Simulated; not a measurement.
## Moving the knobs of a GW run on SnO2 (1T monolayer)

Aim: change settings of a G0W0 run on SnO2 (1T monolayer) and see what moves.

Main program and level: unnamed code; G0W0 on PBEsol, plane waves, PAW; PAW set soft_1.

In doubt: GW ran without a cut-off Coulomb interaction for the vacuum (step 4), so the values of those runs are not to be relied on.

### 1. Set-up

The cell holds 3 atoms: 1 Sn and 2 O. Its edges and angles: a = 3.191 Å, b = 3.191 Å, c = 27.200 Å, α = 90.0°, β = 90.0°, γ = 120.0°. Vacuum lies along c.

The structure was relaxed with PBEsol. The runs that relaxed it are not among those shown. The Coulomb interaction is cut off across the vacuum.

### 2. The base run: 3×3×1 mesh, 216 empty bands, screening to 54 eV, PAW set soft_1 files

Now the one-shot GW correction: screening in the RPA, then the self-energy of the levels asked for. This step takes PAW set soft_1 files.

File input.yaml:

```yaml
crystal:
  lattice:
    - [3.1913106965, 0.0, 0.0]
    - [-1.5956553482, 2.7637561345, 0.0]
    - [0.0, 0.0, 27.2]
  atoms:
    - { symbol: Sn, position: [0.0, 0.0, 0.5] }
    - { symbol: O, position: [0.3333333333, 0.6666666667, 0.5369635201] }
    - { symbol: O, position: [0.6666666667, 0.3333333333, 0.4630364799] }
  periodic: [true, true, false]
kpoints:
  mp_grid: { grid: [3, 3, 1] }
hamiltonian:
  xc: pbesol
  pseudopotentials: { kind: paw, paw: { folder: soft_1 }, xc_functional: pbe }
scf:
  occupations: { method: fixed }
gw:
  n_empty_bands: 216
  ecut_chi: 54.0
  qp_bands: [v2, c2]
  qp_kpoints: band_edges
  screening: { model: contour_deformation }
```

On the command line:

```sh
> dft run input.yaml --threads 4 --pin off --max-ram 17510MiB --backend cpu --events-out ev --progress --plain --runs-dir out
```

Numbers of over 12 decimals in the logs are rounded to 6 here.

Output:

```text
Engine: dft, aarch64-unknown-linux-gnu
Pseudopotentials: kind: paw
Pseudopotential: Sn, paw, valence charge 14, recommended cutoff 420 eV (normal), soft_1/Sn.paw
Pseudopotential: O, paw, valence charge 6, recommended cutoff 420 eV (normal), soft_1/O.paw
Functional definition: PBEsol
  exchange = pbesol_x
  correlation = pbesol_c
Crystal: 3 atoms, lattice volume = 239.904 Å³
Basis set: ecut = 420 eV, 4759 PW (Γ)
Bands: 17, of which v1, the nominal top of the filled ones, is band 13 counted from 1 (12 counted from 0)
Symmetry: 12 space group operations
Space group: P-3m1 (ITA 164), of the structure as read, at distance tolerance 6.2e-5 Å
k-points: 3 of 9
Non-local potential: Sn, projectors of the file, l = 0: 2, l = 1: 2, l = 2: 2, l = 3: 1
Non-local potential: O, projectors of the file, l = 0: 2, l = 1: 2, l = 2: 1
PAW form: soft (Blöchl's): semilocal exchange-correlation on the pseudo side does not see the compensation charge
PAW frozen core: Sn, regenerated for the run's functional, and the local potential with it (the file was generated under x = pbe(κ = 0.804, μ = 0.219515), c = pbe(β = 0.066725))
PAW frozen core: O, regenerated for the run's functional, and the local potential with it (the file was generated under x = pbe(κ = 0.804, μ = 0.219515), c = pbe(β = 0.066725))
PAW one-centre angular grid: Sn, 590 points (default); XC on 64 Gauss nodes
PAW one-centre angular grid: O, 110 points (default); XC on 64 Gauss nodes
Initial density: superposition of atomic densities (neutral atoms: chi_scale 0, normalization atom)
Initial wavefunctions: pseudopotential atomic-orbital guess
Functional: x = pbesol(κ = 0.804, μ = 0.123457), c = pbesol(β = 0.046)
SCF iter   1: F=—  HF=-7073.650972 eV  |F-HF|=—  |Δ(HF+E_count)|=         —  Δρ=6.03e-2  dr2=9.29e0  ethr=3.10e-3  ⟨swp⟩=6.7  Hψ=299  notcnv=0  defer=4
preconditioner: auto → none  [insulator: Δε(μ)=4.517 eV  Ē_g=19.326 eV  n_scr=16 (ndim 8)  ℏωp=12.2 eV  f_vac=0.798  ε∞_Penn≈1.4]
SCF iter   2: F=—  HF=-7071.727917 eV  |F-HF|=—  |Δ(HF+E_count)|=    1.92e0  Δρ=4.25e-2  dr2=2.60e0  ethr=3.10e-3  ⟨swp⟩=5.3  Hψ=196  notcnv=0  defer=5
SCF iter   3: F=—  HF=-7071.004099 eV  |F-HF|=—  |Δ(HF+E_count)|=   7.24e-1  Δρ=9.67e-3  dr2=1.07e-1  ethr=3.10e-3  ⟨swp⟩=4.7  Hψ=163  notcnv=0  defer=4
SCF iter   4: F=—  HF=-7070.989617 eV  |F-HF|=—  |Δ(HF+E_count)|=   1.45e-2  Δρ=8.50e-4  dr2=2.55e-3  ethr=4.10e-4  ⟨swp⟩=4.0  Hψ=110  notcnv=0  defer=6
SCF iter   5: F=—  HF=-7070.988763 eV  |F-HF|=—  |Δ(HF+E_count)|=   8.55e-4  Δρ=3.20e-4  dr2=1.32e-4  ethr=9.83e-6  ⟨swp⟩=4.3  Hψ=135  notcnv=0  defer=6
SCF iter   6: F=—  HF=-7070.988749 eV  |F-HF|=—  |Δ(HF+E_count)|=   1.39e-5  Δρ=1.16e-4  dr2=2.28e-5  ethr=5.06e-7  ⟨swp⟩=3.0  Hψ=116  notcnv=0  defer=6
SCF iter   7: F=—  HF=-7070.988743 eV  |F-HF|=—  |Δ(HF+E_count)|=   5.74e-6  Δρ=2.46e-5  dr2=9.97e-7  ethr=8.77e-8  ⟨swp⟩=2.7  Hψ=103  notcnv=0  defer=6
SCF iter   8: F=-7070.988743 eV  HF=-7070.988743 eV  |F-HF|=1.54e-8  |Δ(HF+E_count)|=   2.51e-7  Δρ=3.92e-6  dr2=3.28e-8  ethr=3.85e-10  ⟨swp⟩=14.7  Hψ=384  notcnv=0
SCF 1 converged in 8 iterations: F = -7070.988743 eV  dr2 = 3.28e-8
[...]
NSCF: frozen V_eff on 3 k-points
G₀W₀ screening: q 1/3
[... further progress lines ...]
NSCF: frozen V_eff on 1 k-points
SCF converged after 8 iterations
Free energy (F): -7070.988743 eV
Harris-Foulkes:  -7070.988743 eV  (|F-HF|=1.54e-8)
Internal energy: -7070.988743 eV  (E = F + TS)
E sigma→0 (E₀):  -7070.988743 eV
Fermi energy:    -8.479557 eV
--- Per-component energies (eV) ---
  E_band       = -503.973220
  E_kinetic    = 506.672773
  E_local      = -42024.620614  (includes V_loc(G=0)·N_el)
  E_nonlocal   = 252.547341
  E_hartree    = 20718.653411
  E_xc         = -265.197863
  E_vxc        = -260.963104  (∫ρ·V_xc dr)
  E_paw        = -4613.436573  (= ΣΔE_a)
  E_vpaw       = -414.923882  (= ΣTr[D̂ρ^β])
  E_aug_tail   = 0.001864  (compensation charges beyond the density's cutoff)
  E_ewald      = 18354.035504
  E_core_change = 0.355415  (= ΣΔE_core)
  E_smearing   = -0.000000  (= −TS)
  E_closure    = -0.000000  (closes the sum)
  Σ components = -7070.988743   (vs F -7070.988743, Δ=0.00e0)
--- Band table (eV) ---
  k-point 0: bands = [... 9 lower, -9.5261, -9.0297, -9.0297, -8.9643, -5.5633, -2.5308, -0.1605, -0.1493]
  k-point 1: bands = [... 9 lower, -10.9382, -9.6356, -8.7146, -8.4796, -2.9585, -0.9961, 1.2177, 1.9919]
  k-point 2: bands = [... 9 lower, -11.9619, -10.9853, -8.4911, -8.4911, -1.8183, 1.6383, 2.0903, 2.0903]
--- G₀W₀: contour deformation, 6 samples at zero and on the imaginary axis and 2 off it, 9 q-points, 216 empty bands' worth ---
  eigenvalues of the whole cell's RPA ε∞ on this k-mesh (on a slab, of 1 + 4πα/V) = 1.1053, 1.7433, 1.7433; static W/v taken at q = 0 is 0.691001
  gw.qp_kpoints: band_edges: 3 of 3 stored k-points solved, in 1 pass; an edge of the gap read off the rows below is read off those points alone
  `?` marks the rows in doubt; gw_qp.tsv's column doubts and the gw_qp event give each row's grounds
    ik  band        ε_KS         Σx   Σc(E_QP)       V_xc       Z   E_QP_lin       E_QP  E_QP is
     0    12     -9.0297   -26.7242     4.4283   -21.5310  0.7443    -9.8088    -9.7945  root
     0    13     -8.9643   -23.9263     4.5915   -18.4538  0.7356    -9.8670    -9.8453  root
     0    14     -5.5633   -13.0978    -2.6441   -17.0238  0.8036    -4.2544    -4.2813  root
     0    15     -2.5308    -9.4620    -3.3496   -14.1432  0.8263    -1.1512    -1.1992  root
     1    12     -8.7146   -26.4370     4.3311   -21.3659  0.7484    -9.4667    -9.4545  root
     1    13     -8.4796   -25.8939     4.8629   -20.1689  0.7365    -9.3608    -9.3417  root
     1    14     -2.9585   -14.6065    -3.3535   -19.8373  0.7829    -1.0137    -1.0812  root
     1    15     -0.9961    -7.5000    -3.8153   -12.6570  0.8127     0.3805     0.3456  root
     2    12     -8.4911   -26.1161     4.7434   -20.5227  0.7396    -9.3590    -9.3410  root
     2    13     -8.4911   -26.1161     4.7434   -20.5227  0.7396    -9.3590    -9.3410  root
     2    14     -1.8183   -15.1528    -3.7543   -21.0392  0.7744     0.4278     0.3137  root ?
     2    15      1.6383    -8.5990    -4.3942   -14.6323  0.7594     3.3061     3.2774  root
```

The job ended after 7.4 s (4 threads of Arm Neoverse V1, shared host; peak memory 0.85 GiB).

This step gave:

```yaml
bands_summed: 229
plane_waves_in_the_screening_matrix: 183
q_points_in_the_mesh: 9
g0w0_gap_on_the_mesh: 5.060 eV
k_of_the_valence_top: 0.3333, 0.3333, 0
k_of_the_conduction_bottom: 0, 0, 0
starting_gap_on_the_mesh: 2.916 eV
z_at_the_valence_top: 0.7396
z_at_the_conduction_bottom: 0.8036
least_direct_g0w0_gap_on_the_computed_points: 5.513 eV
```

The gap on the mesh goes from 2.92 eV to 5.06 eV, a correction of +2.14 eV. Between the two edge states, bare exchange in place of the xc potential would open the gap by 9.52 eV, and correlation takes back 7.39 eV.

### 3. Variant: taller cell

The cell differs from the one that the last finished run ended in (c 27.200 → 39.200 Å).

input.yaml, the sections that differ from step 2:

```yaml
crystal:
  lattice:
    - [3.1913106965, 0.0, 0.0]
    - [-1.5956553482, 2.7637561345, 0.0]
    - [0.0, 0.0, 39.2]
  atoms:
    - { symbol: Sn, position: [0.0, 0.0, 0.5] }
    - { symbol: O, position: [0.3333333333, 0.6666666667, 0.5256481568] }
    - { symbol: O, position: [0.6666666667, 0.3333333333, 0.4743518432] }
  periodic: [true, true, false]
gw:
  n_empty_bands: 311
  ecut_chi: 54.0
  qp_bands: [v2, c2]
  qp_kpoints: band_edges
  screening: { model: contour_deformation }
# kpoints, hamiltonian, scf: as in step 2
```

Output:

```text
[...]
Crystal: 3 atoms, lattice volume = 345.744 Å³
Basis set: ecut = 420 eV, 6815 PW (Γ)
Bands: 17, of which v1, the nominal top of the filled ones, is band 13 counted from 1 (12 counted from 0)
[... 1 set-up line as in the run before ...]
[...]
k-points: 3 of 9
[...]
SCF iter   1: F=—  HF=-7073.650756 eV  |F-HF|=—  |Δ(HF+E_count)|=         —  Δρ=5.02e-2  dr2=9.29e0  ethr=3.10e-3  ⟨swp⟩=7.3  Hψ=305  notcnv=0  defer=4
[...]
SCF iter   8: F=-7070.988832 eV  HF=-7070.988832 eV  |F-HF|=4.13e-8  |Δ(HF+E_count)|=   1.50e-7  Δρ=4.15e-6  dr2=3.56e-8  ethr=3.85e-10  ⟨swp⟩=16.3  Hψ=329  notcnv=0
SCF 1 converged in 8 iterations: F = -7070.988832 eV  dr2 = 3.56e-8
[...]
NSCF: frozen V_eff on 3 k-points
G₀W₀ screening: q 1/3
[... further progress lines ...]
[...]
SCF converged after 8 iterations
Free energy (F): -7070.988832 eV
[...]
Internal energy: -7070.988832 eV  (E = F + TS)
E sigma→0 (E₀):  -7070.988832 eV
Fermi energy:    -8.479644 eV
[...]
--- Band table (eV) ---
  k-point 0: bands = [... 9 lower, -9.5262, -9.0298, -9.0298, -8.9642, -5.5633, -2.5307, -0.1786, -0.1690]
  k-point 1: bands = [... 9 lower, -10.9383, -9.6357, -8.7147, -8.4796, -2.9587, -0.9962, 1.2179, 1.9785]
  k-point 2: bands = [... 9 lower, -11.9620, -10.9854, -8.4912, -8.4912, -1.8185, 1.6382, 2.0902, 2.0902]
[...]
bands read: the sum over 324 bands ends inside a degenerate multiplet in 1 slot, whose members it reads at an even weight; the widest, k=0: bands 324 to 325 (counted from 1) at 1/2 each
[...]
0    12     -9.0298   -26.7241     4.4292   -21.5308  0.7441    -9.8081    -9.7938  root
     0    13     -8.9642   -23.9261     4.5885   -18.4534  0.7356    -9.8702    -9.8483  root
     0    14     -5.5633   -13.0980    -2.6463   -17.0239  0.8035    -4.2569    -4.2837  root
     0    15     -2.5307    -9.4623    -3.3529   -14.1434  0.8263    -1.1543    -1.2025  root
     1    12     -8.7147   -26.4370     4.3334   -21.3660  0.7482    -9.4643    -9.4523  root
     1    13     -8.4796   -25.8940     4.8600   -20.1691  0.7365    -9.3638    -9.3446  root
     1    14     -2.9587   -14.6066    -3.3556   -19.8375  0.7827    -1.0161    -1.0834  root
     1    15     -0.9962    -7.5004    -3.8178   -12.6575  0.8126     0.3778     0.3432  root
     2    12     -8.4912   -26.1160     4.7417   -20.5226  0.7395    -9.3608    -9.3428  root
     2    13     -8.4912   -26.1160     4.7417   -20.5226  0.7395    -9.3608    -9.3428  root
     2    14     -1.8185   -15.1529    -3.7571   -21.0393  0.7742     0.4245     0.3107  root ?
     2    15      1.6382    -8.5992    -4.3976   -14.6327  0.7594     3.3027     3.2741  root
```

Run time: 19 s. Hardware: 4 threads; peak memory 1.4 GiB; 68 s of CPU time.

The G0W0 gap on the mesh is 5.059 eV.

Against the base:

```csv
setting,base,variant
empty bands,216,311
cell height (Å),27.2,39.2
```

```csv
quantity,variant,base
starting gap on the mesh,2.916,2.916
G0W0 gap on the mesh,5.059,5.060
least direct G0W0 gap on the computed points,5.510,5.513
Z at the valence top,0.740,0.740
Z at the conduction bottom,0.803,0.804
```

### 4. Variant: repeated sheets, Coulomb interaction not cut

The cell differs from the one that the last finished run ended in (c 39.200 → 26.000 Å).

input.yaml, the sections that differ from step 3:

```yaml
crystal:
  lattice:
    - [3.1913106965, 0.0, 0.0]
    - [-1.5956553482, 2.7637561345, 0.0]
    - [0.0, 0.0, 26.0]
  atoms:
    - { symbol: Sn, position: [0.0, 0.0, 0.5] }
    - { symbol: O, position: [0.3333333333, 0.6666666667, 0.5386695287] }
    - { symbol: O, position: [0.6666666667, 0.3333333333, 0.4613304713] }
  periodic: [true, true, true]
gw:
  n_empty_bands: 206
  ecut_chi: 54.0
  qp_bands: [v2, c2]
  qp_kpoints: band_edges
  screening: { model: contour_deformation }
# kpoints, hamiltonian, scf: as in step 3
```

Output:

```text
[...]
Crystal: 3 atoms, lattice volume = 229.320 Å³
Basis set: ecut = 420 eV, 4551 PW (Γ)
Bands: 17, of which v1, the nominal top of the filled ones, is band 13 counted from 1 (12 counted from 0)
[... 1 set-up line as in the run before ...]
[...]
k-points: 3 of 9
[...]
SCF iter   1: F=—  HF=-7073.651843 eV  |F-HF|=—  |Δ(HF+E_count)|=         —  Δρ=6.17e-2  dr2=9.29e0  ethr=3.10e-3  ⟨swp⟩=5.7  Hψ=277  notcnv=0  defer=3
[...]
SCF iter   8: F=-7070.989093 eV  HF=-7070.989093 eV  |F-HF|=1.46e-10  |Δ(HF+E_count)|=   3.34e-8  Δρ=2.15e-6  dr2=5.92e-9  ethr=3.85e-10  ⟨swp⟩=11.3  Hψ=248  notcnv=0
SCF 1 converged in 8 iterations: F = -7070.989093 eV  dr2 = 5.92e-9
[...]
G₀W₀ screening: q 1/3
[... further progress lines ...]
[...]
SCF converged after 8 iterations
Free energy (F): -7070.989093 eV
[...]
Internal energy: -7070.989093 eV  (E = F + TS)
E sigma→0 (E₀):  -7070.989093 eV
Fermi energy:    -5.789623 eV
[...]
--- Band table (eV) ---
  k-point 0: bands = [... 9 lower, -6.8361, -6.3397, -6.3397, -6.2742, -2.8733, 0.1592, 2.5065, 2.5284]
  k-point 1: bands = [... 9 lower, -8.2482, -6.9457, -6.0246, -5.7896, -0.2686, 1.6938, 3.9077, 4.6707]
  k-point 2: bands = [... 9 lower, -9.2720, -8.2954, -5.8011, -5.8011, 0.8716, 4.3282, 4.7802, 4.7802]
[...]
0    12     -6.3397   -26.7373     4.4831   -21.5310  0.7419    -7.0757    -7.0629  root
     0    13     -6.2742   -23.9990     4.6584   -18.4536  0.7335    -7.1835    -7.1612  root
     0    14     -2.8733   -13.0437    -2.6815   -17.0240  0.8010    -1.5463    -1.5746  root
     0    15      0.1592    -9.4365    -3.3804   -14.1432  0.8230     1.5326     1.4855  root
     1    12     -6.0246   -26.4604     4.3910   -21.3661  0.7459    -6.7390    -6.7279  root
     1    13     -5.7896   -25.9379     4.9203   -20.1691  0.7343    -6.6566    -6.6380  root
     1    14     -0.2686   -14.5841    -3.3800   -19.8374  0.7804     1.6732     1.6047  root
     1    15      1.6938    -7.4796    -3.8426   -12.6571  0.8100     3.0640     3.0288  root
     2    12     -5.8011   -26.1532     4.8003   -20.5228  0.7374    -6.6485    -6.6313  root
     2    13     -5.8011   -26.1532     4.8003   -20.5228  0.7374    -6.6485    -6.6313  root
     2    14      0.8716   -15.1357    -3.7791   -21.0393  0.7719     3.1106     2.9960  root ?
     2    15      4.3282    -8.5933    -4.4183   -14.6325  0.7566     5.9769     5.9491  root
```

The job ended after 6.3 s (4 threads; peak memory 0.79 GiB).

Against the base:

```csv
setting,base,variant
empty bands,216,206
cell height (Å),27.2,26.0
Coulomb cut-off,across the vacuum,none
```

```csv
quantity,variant,base
starting gap on the mesh,2.916,2.916
G0W0 gap on the mesh,5.057,5.060
least direct G0W0 gap on the computed points,5.488,5.513
Z at the valence top,0.737,0.740
Z at the conduction bottom,0.801,0.804
```

### 5. Summary of results

* base: 5.06 eV, 7.4 s
* taller cell: 5.06 eV, 19 s
* repeated sheets, Coulomb interaction not cut: 5.06 eV, 6.3 s

**Reading.** Taller cell: the gap moves by −0.001 eV and the time by a factor of 2.5. The variant differs from the base in empty bands and cell height together, so the change can't be laid to one of them. Repeated sheets, Coulomb interaction not cut: the gap moves by −0.003 eV; such settings are too crude to quote. The variant differs from the base in empty bands, cell height and Coulomb cut-off together, so the change can't be laid to one of them. All runs here use a coarse mesh and modest cutoffs; they test settings and are not final values. Mesh or cutoff lie under what a gap needs, so these runs test behaviour and cost; their gaps are not to be quoted. The mesh in the plane is coarse for a sheet; gap and any exciton binding can still move on denser ones. The many-body steps are scalar-relativistic: spin-orbit coupling is not in them.

[Paths, hosts, dates, memory and timing lines, banners, echoed tables and standing remarks are left out of the program output.]

[Logs are printed without paths, hosts, clocks, repeated set-up lines and the standing remarks that a program may print on its own settings, such as how far it seeks lower states.]

[Runs of the session that timed out or met a known fault of the program may be left out.]

[Cells called generated may have been cut or substituted from an entry of the Crystallography Open Database or the Materials Project.]

[Hosts, paths, dates, database ids (printed as entryN), source tags and the programs' standing remarks are cut or masked in the printed files.]
